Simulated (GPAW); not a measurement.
# WSi2As4 monolayer: simulated STM images

Wanted: filled- and empty-state images of WSi2As4 monolayer, with its work function.

Main program and level: GPAW 26.7.0; GPAW, PAW setups; layer in a repeated cell with vacuum, relaxation of atoms and in-plane cell, in the first sound run; inputs show where later runs differ.

**1. Set-up**

The cell holds 7 atoms: 4 As, 2 Si and 1 W. Its edges and angles: a = 3.630 Å, b = 3.630 Å, c = 27.155 Å, α = 90.0°, β = 90.0°, γ = 120.0°. Vacuum lies along c.

**2. Relaxing the atoms**

The atoms are relaxed first, since the surface dipole, and with it the work function, follows the positions of the outer layers.

run.py reads:

```python
import json
import numpy as np
from ase import Atoms
from ase.filters import FrechetCellFilter
from ase.optimize import BFGS
from gpaw import GPAW, PW

slab = Atoms(
    ['As', 'Si', 'As', 'W', 'As', 'Si', 'As'],
    positions=[
        [0.00000, 0.00000, 9.00000],
        [-0.00000, 2.09578, 9.76197],
        [-0.00000, 2.09578, 11.99197],
        [0.00000, 0.00000, 13.57756],
        [-0.00000, 2.09578, 15.16314],
        [-0.00000, 2.09578, 17.39314],
        [0.00000, 0.00000, 18.15511]],
    cell=[[3.63, 0.0, 0.0], [-1.815, 3.14367, 0.0], [0.0, 0.0, 27.1551]],
    pbc=[True, True, True])

slab.calc = GPAW(mode=PW(600), xc='PBE', kpts={'size': (9, 9, 1), 'gamma': True},
                 occupations={'name': 'fermi-dirac', 'width': 0.05}, nbands='200%',
                 convergence={'density': 1e-05}, maxiter=200,
                 symmetry={'tolerance': 1e-3}, txt='slab.txt')
result = {}
# The in-plane cell is free; stress needs a cell that repeats along all three vectors
path = []
opt = BFGS(FrechetCellFilter(slab, mask=[1, 1, 0, 0, 0, 1]), maxstep=0.2)
opt.attach(lambda: path.append((slab.get_potential_energy(), slab.positions.tolist(), slab.get_forces().tolist())))
result['relaxed'] = bool(opt.run(fmax=0.02, steps=45))
result['path'] = path
result['cell'] = slab.cell.tolist()
print('in-plane lattice', slab.cell.cellpar().round(4)[[0, 1, 5]])
energy = slab.get_potential_energy()
fermi = slab.calc.get_fermi_level()
v = slab.calc.get_electrostatic_potential().mean((0, 1)) - fermi
n = slab.calc.get_pseudo_density().mean((0, 1))
L = slab.cell[2, 2]
z = np.arange(len(v)) * L / len(v)
low, high = slab.positions[:, 2].min(), slab.positions[:, 2].max()
below, above = np.interp([low - 6.8, high + 6.8], z, v)
slopes = [np.interp(x, z, np.gradient(v, z)) for x in (low - 6.8, high + 6.8)]
eps = np.array([[slab.calc.get_eigenvalues(k, s) for k in range(len(slab.calc.get_ibz_k_points()))]
                for s in range(slab.calc.get_number_of_spins())]) - fermi
top, bottom = eps[eps < 0].max(), eps[eps > 0].min()
dipole = slab.get_dipole_moment()[2]
print(f'energy {energy:.4f} eV, Fermi level {fermi:.4f} eV, dipole {dipole:.5f} e A')
print(f'potential 6.8 A off the faces, from the Fermi level: lower {below:.4f} eV, upper {above:.4f} eV')
print(f'slope of the potential there: lower {slopes[0]:.5f}, upper {slopes[1]:.5f} eV/A')
print(f'nearest levels on the mesh: {top:.4f} and {bottom:.4f} eV')
print('magnetic moment', round(slab.get_magnetic_moment(), 3))
result.update(energy=energy, fermi=fermi, dipole=dipole, below=below, above=above, slopes=slopes, edges=[top, bottom],
              z=z.tolist(), v=v.tolist(), n=n.tolist(), positions=slab.positions.tolist(),
              forces=slab.get_forces(apply_constraint=False).tolist(), moments=slab.get_magnetic_moments().tolist())
json.dump(result, open('result.json', 'w'))
```

Launch:

```
$ OMP_NUM_THREADS=1 OPENBLAS_NUM_THREADS=1 python run.py
```

Output:

```text
Step          Energy          fmax
BFGS:    0      -39.636274        3.314994
BFGS:    1      -40.220978        2.833288
BFGS:    2      -41.073187        1.078373
BFGS:    3      -41.128056        0.494717
BFGS:    4      -41.143457        0.479906
BFGS:    5      -41.237467        0.442792
BFGS:    6      -41.257518        0.405755
BFGS:    7      -41.272976        0.268172
BFGS:    8      -41.278051        0.220402
BFGS:    9      -41.280580        0.173667
BFGS:   10      -41.283693        0.177190
BFGS:   11      -41.287989        0.201165
BFGS:   12      -41.290934        0.119815
BFGS:   13      -41.291707        0.027957
BFGS:   14      -41.291769        0.002396
in-plane lattice [  3.614   3.614 120.   ]
energy -41.2917 eV, Fermi level 0.9850 eV, dipole 0.00012 e A
potential 6.8 A off the faces, from the Fermi level: lower 4.4476 eV, upper 4.4470 eV
slope of the potential there: lower 0.00012, upper 0.00017 eV/A
nearest levels on the mesh: -0.3505 and 0.3606 eV
magnetic moment 0.0
```

Wall time 30 min (1 thread of Arm Neoverse V1, shared host); peak memory 0.57 GiB.

Numbers from this step:

```yaml
dipole_along_the_normal: 1.19e-4 e·Å
levels_nearest_the_fermi_level_on_the_mesh: -0.3505, 0.3606 eV from the Fermi level
```

The electrostatic potential energy of an electron (without an applied field's), less the Fermi level, planar mean oscillates, so the rows of the table below give means over windows of 1.7 Å about each position, cut where the curve ends. Its maxima inside the range that stand out by 2 % of the span (Å: eV): 9.2: -9.94, 10.9: 1.47, 12.7: -6.58, 14.4: -6.58, 16.2: 1.47, 17.9: -9.94. Its minima: 8.7: -15.0, 9.7: -12.0, 12.1: -13.6, 13.6: -18.2, 15.0: -13.6, 17.5: -12.0, 18.5: -15.0.

The electrostatic potential energy of an electron (without an applied field's), less the Fermi level, planar mean by z; means over each step:

z (Å), electrostatic potential energy of an electron (without an applied field's), less the Fermi level, planar mean (eV) and a bar from the least value:
```
     0.85        4.4 ##############################
     2.55        4.4 ##############################
     4.25        4.4 ##############################
     5.95        4.4 ##############################
     7.65       -1.3 ###################
     9.35      -11.1 #
    11.05       -2.1 ##################
    12.75      -11.5 
    14.45      -11.3 
    16.15       -1.9 ##################
    17.85      -11.3 
    19.55       -0.8 ####################
    21.25        4.4 ##############################
    22.95        4.4 ##############################
    24.65        4.4 ##############################
    26.35        4.4 ##############################
```

The pseudo valence density, planar mean oscillates, so the rows of the table below give means over windows of 1 Å about each position, cut where the curve ends. Its maxima inside the range that stand out by 2 % of the span (Å: e/Å³): 8.1: 0.263, 9.2: 0.396, 11.7: 0.249, 13.6: 1.19, 15.4: 0.249, 18.0: 0.396, 19.0: 0.263. Its minima: 8.5: 0.185, 10.9: 0.130, 12.1: 0.175, 15.1: 0.175, 16.3: 0.130, 18.7: 0.185.

Pseudo valence density, planar mean against z; means over each step:

```
z (Å)  pseudo valence density, planar mean (e/Å³)
    5                                      1.2e-4
    6                                     0.00191
    7                                      0.0311
    8                                       0.196
    9                                       0.317
   10                                       0.194
   11                                       0.157
   12                                       0.244
   13                                       0.627
   14                                       0.742
   15                                       0.267
   16                                       0.173
   17                                       0.175
   18                                       0.327
   19                                       0.210
   20                                      0.0463
   21                                     0.00295
   22                                      1.8e-4
   23                                      1.1e-5
```

The relaxation lowered the energy of the cell by 1.66 eV (energies extrapolated to zero smearing; the optimiser's log prints free energies). The largest force left on a free atom is 0.0017 eV/Å.

**3. The slab's potential**

The work function is the vacuum plateau of the electrostatic potential less the Fermi level; a dipole layer lets the two faces have plateaus of their own.

This step: GPAW, PAW setups; slab in vacuum (GPAW 26.7.0).

The cell differs from the one that the last finished run ended in (c 27.155 → 28.000 Å).

run.py reads:

```python
import json
import numpy as np
from ase import Atoms
from ase.dft.stm import STM
from gpaw import GPAW, PW

slab = Atoms(
    ['As', 'Si', 'As', 'W', 'As', 'Si', 'As'],
    positions=[
        [-0.00000, 0.00000, 9.00000],
        [-0.00000, 2.08655, 10.12545],
        [-0.00000, 2.08655, 12.50330],
        [-0.00000, 0.00000, 13.99987],
        [-0.00000, 2.08655, 15.49644],
        [-0.00000, 2.08655, 17.87429],
        [-0.00000, 0.00000, 18.99974]],
    cell=[[3.61402, 0.0, 0.0], [-1.80701, 3.12983, 0.0], [0.0, 0.0, 27.9997]],
    pbc=[True, True, False])

slab.calc = GPAW(mode=PW(400), xc='PBE', kpts={'size': (9, 9, 1), 'gamma': True},
                 occupations={'name': 'fermi-dirac', 'width': 0.05}, nbands='200%',
                 convergence={'density': 1e-05}, maxiter=200,
                 poissonsolver={'dipolelayer': 'xy'},
                 symmetry={'tolerance': 1e-3}, txt='slab.txt')
result = {}
energy = slab.get_potential_energy()
fermi = slab.calc.get_fermi_level()
v = slab.calc.get_electrostatic_potential().mean((0, 1)) - fermi
n = slab.calc.get_pseudo_density().mean((0, 1))
L = slab.cell[2, 2]
z = np.arange(len(v)) * L / len(v)
low, high = slab.positions[:, 2].min(), slab.positions[:, 2].max()
below, above = np.interp([low - 6.8, high + 6.8], z, v)
slopes = [np.interp(x, z, np.gradient(v, z)) for x in (low - 6.8, high + 6.8)]
eps = np.array([[slab.calc.get_eigenvalues(k, s) for k in range(len(slab.calc.get_ibz_k_points()))]
                for s in range(slab.calc.get_number_of_spins())]) - fermi
top, bottom = eps[eps < 0].max(), eps[eps > 0].min()
dipole = slab.get_dipole_moment()[2]
print(f'energy {energy:.4f} eV, Fermi level {fermi:.4f} eV, dipole {dipole:.5f} e A')
print(f'potential 6.8 A off the faces, from the Fermi level: lower {below:.4f} eV, upper {above:.4f} eV')
print(f'slope of the potential there: lower {slopes[0]:.5f}, upper {slopes[1]:.5f} eV/A')
print(f'nearest levels on the mesh: {top:.4f} and {bottom:.4f} eV')
print('magnetic moment', round(slab.get_magnetic_moment(), 3))
result.update(energy=energy, fermi=fermi, dipole=dipole, below=below, above=above, slopes=slopes, edges=[top, bottom],
              z=z.tolist(), v=v.tolist(), n=n.tolist(), positions=slab.positions.tolist(),
              forces=slab.get_forces(apply_constraint=False).tolist(), moments=slab.get_magnetic_moments().tolist())

# Images need the states of the whole zone, up to time reversal
slab.calc = slab.calc.fixed_density(symmetry={'point_group': False}, txt='states.txt', nbands='290%',
                                    convergence={'bands': 'CBM+1.3'})
stm = STM(slab)
result['stm'] = []
for bias in [-1.0, 1.0]:
    height = high + 3.0
    current = stm.get_averaged_current(bias, height)
    x, y, h = stm.scan(bias, current)
    i, f = divmod(height / L * stm.ldos.shape[2], 1)
    I = abs((1 - f) * stm.ldos[:, :, int(i)] + f * stm.ldos[:, :, int(i) + 1])
    print(f'bias {bias} V: mean current at 3.0 A {current:.4e}, corrugation {np.ptp(h):.4f} A')
    result['stm'].append(dict(bias=bias, current=current, h=(h - high).tolist(), I=I.tolist()))
json.dump(result, open('result.json', 'w'))
```

Output:

```text
energy -41.2751 eV, Fermi level 0.8213 eV, dipole 0.00072 e A
potential 6.8 A off the faces, from the Fermi level: lower 4.4540 eV, upper 4.4403 eV
slope of the potential there: lower -0.00004, upper 0.00004 eV/A
nearest levels on the mesh: -0.3505 and 0.3606 eV
magnetic moment 0.0
bias -1.0 V: mean current at 3.0 A 1.6044e-05, corrugation 0.2712 A
bias 1.0 V: mean current at 3.0 A 2.2664e-05, corrugation 0.1890 A
```

It took 5.7 min on 1 thread; peak memory 0.62 GiB.

Numbers from this step:

| Item | Value |
| --- | --- |
| dipole along the normal | 7.19e-4 e·Å |
| upper work function | 4.440 eV |
| lower work function | 4.454 eV |
| corrugation -1 | 0.2712 Å |
| corrugation 1 | 0.1890 Å |
| upper ionisation energy | 4.791 eV |

The electrostatic potential energy of an electron (without an applied field's), less the Fermi level, planar mean oscillates, so the rows of the table below give means over windows of 1 Å about each position, cut where the curve ends. Its maxima inside the range that stand out by 2 % of the span (Å: eV): 9.6: -9.90, 11.3: 1.48, 13.2: -6.57, 14.8: -6.58, 16.7: 1.47, 18.4: -9.91. Its minima: 9.0: -15.1, 10.1: -12.0, 12.5: -13.6, 14.0: -18.2, 15.5: -13.6, 17.9: -12.0, 19.0: -15.1.

Electrostatic potential energy of an electron (without an applied field's), less the Fermi level, planar mean against z; means over each step:

```
z (Å)  electrostatic potential energy of an electron (without an applied field's), less the Fermi level, planar mean (eV)
    0                                                                                                                4.45
    1                                                                                                                4.45
    2                                                                                                                4.45
    3                                                                                                                4.45
    4                                                                                                                4.45
    5                                                                                                                4.45
    6                                                                                                                4.44
    7                                                                                                                4.24
    8                                                                                                                1.02
    9                                                                                                               -11.9
   10                                                                                                               -10.4
   11                                                                                                              -0.885
   12                                                                                                               -5.54
   13                                                                                                               -9.32
   14                                                                                                               -15.0
   15                                                                                                               -9.33
   16                                                                                                               -5.54
   17                                                                                                              -0.894
   18                                                                                                               -10.4
   19                                                                                                               -12.0
   20                                                                                                                1.01
   21                                                                                                                4.22
   22                                                                                                                4.43
   23                                                                                                                4.44
   24                                                                                                                4.44
   25                                                                                                                4.44
   26                                                                                                                4.44
   27                                                                                                                4.44
```

The pseudo valence density, planar mean oscillates, so the rows of the table below give means over windows of 1 Å about each position, cut where the curve ends. Its maxima inside the range that stand out by 2 % of the span (Å: e/Å³): 8.5: 0.258, 9.5: 0.399, 12.0: 0.251, 14.1: 1.14, 16.0: 0.251, 18.5: 0.399, 19.5: 0.258. Its minima: 8.9: 0.184, 11.2: 0.129, 12.4: 0.175, 15.6: 0.175, 16.8: 0.129, 19.1: 0.184.

The pseudo valence density, planar mean by z; means over each step:

z (Å), pseudo valence density, planar mean (e/Å³) and a bar:
```
        5       0.00 
        6       0.00 
        7       0.01 
        8       0.12 ####
        9       0.26 #########
       10       0.28 #########
       11       0.15 #####
       12       0.21 #######
       13       0.38 ############
       14       0.91 ##############################
       15       0.38 ############
       16       0.21 #######
       17       0.15 #####
       18       0.28 #########
       19       0.26 #########
       20       0.12 ####
       21       0.01 
       22       0.00 
       23       0.00
```

Tip height over the top atom over a1 and a2. Sample bias -1 V, constant current at the mean current 3.0 Å over the top atom.

Values in Å, 12 rows by 16 columns, each cell a mean:
```
3.14 3.13 3.11 3.07 3.03 2.98 2.95 2.93 2.93 2.95 2.99 3.04 3.08 3.12 3.14 3.14
3.12 3.10 3.07 3.02 2.98 2.94 2.92 2.91 2.93 2.96 3.00 3.05 3.09 3.11 3.13 3.13
3.07 3.04 3.00 2.96 2.93 2.90 2.89 2.90 2.93 2.96 3.00 3.04 3.07 3.09 3.09 3.09
3.01 2.98 2.95 2.92 2.90 2.89 2.89 2.90 2.93 2.96 2.99 3.01 3.04 3.05 3.05 3.04
2.95 2.94 2.92 2.90 2.89 2.89 2.90 2.91 2.93 2.95 2.96 2.97 2.98 2.98 2.98 2.97
2.93 2.93 2.92 2.92 2.92 2.92 2.92 2.92 2.93 2.93 2.94 2.94 2.94 2.94 2.94 2.94
2.95 2.96 2.96 2.96 2.96 2.96 2.95 2.94 2.93 2.92 2.91 2.91 2.91 2.91 2.92 2.94
2.99 3.00 3.01 3.02 3.01 3.00 2.98 2.95 2.93 2.91 2.90 2.90 2.91 2.92 2.94 2.96
3.06 3.07 3.08 3.07 3.06 3.03 3.00 2.96 2.93 2.91 2.90 2.91 2.93 2.96 2.99 3.03
3.11 3.12 3.11 3.10 3.08 3.05 3.00 2.96 2.93 2.92 2.92 2.94 2.97 3.01 3.05 3.08
3.14 3.14 3.13 3.11 3.08 3.04 2.99 2.96 2.93 2.93 2.95 2.98 3.02 3.07 3.10 3.13
3.15 3.15 3.13 3.10 3.07 3.02 2.98 2.94 2.93 2.94 2.97 3.01 3.06 3.10 3.13 3.14
```
Columns: a1 from 0 to 0.944; rows upwards: a2 from 0 to 0.944.

Local density of states summed over the bias window over a1 and a2. Sample bias -1 V, constant height 3.0 Å over the top atom.

Ten even steps from '0' (1.26 × 1e-5 arbitrary) to '9' (2.32 × 1e-5 arbitrary):
```
998653211112356899
886542110112456889
765421100112456788
654210000012456676
432100000012345555
321100000112334443
211000000112223322
110000000111111111
111100111111111111
111111111100000001
222222221100000011
334443321100000112
455554321100001123
666665431100011345
788765431100113456
898875421101124578
999865321111235689
998764321112346789
```
Columns: a1 from 0 to 0.944; rows upwards: a2 from 0 to 0.944.

Tip height over the top atom over a1 and a2. Sample bias 1 V, constant current at the mean current 3.0 Å over the top atom.

Ten even steps from '0' (2.89 Å) to '9' (3.08 Å):
```
777655444444556777
776544332334456777
765432211223456777
654321101123456777
654210000124567777
543210001234577877
543100001345678876
542110112456788876
543211234567899876
543222345678999876
544334456789999876
554445567899999876
655556778999999877
666667788999998877
777777888888888877
777777777777777777
777777766666677777
777766555555566777
```
Columns: a1 from 0 to 0.944; rows upwards: a2 from 0 to 0.944.

[end of part 1 of 2]

[Logs are printed without paths, hosts, clocks, repeated set-up lines and the standing remarks that a program may print on its own settings, such as how far it seeks lower states.]

[Hosts, paths, dates, database ids (printed as entryN), source tags and the programs' standing remarks are cut or masked in the printed files.]
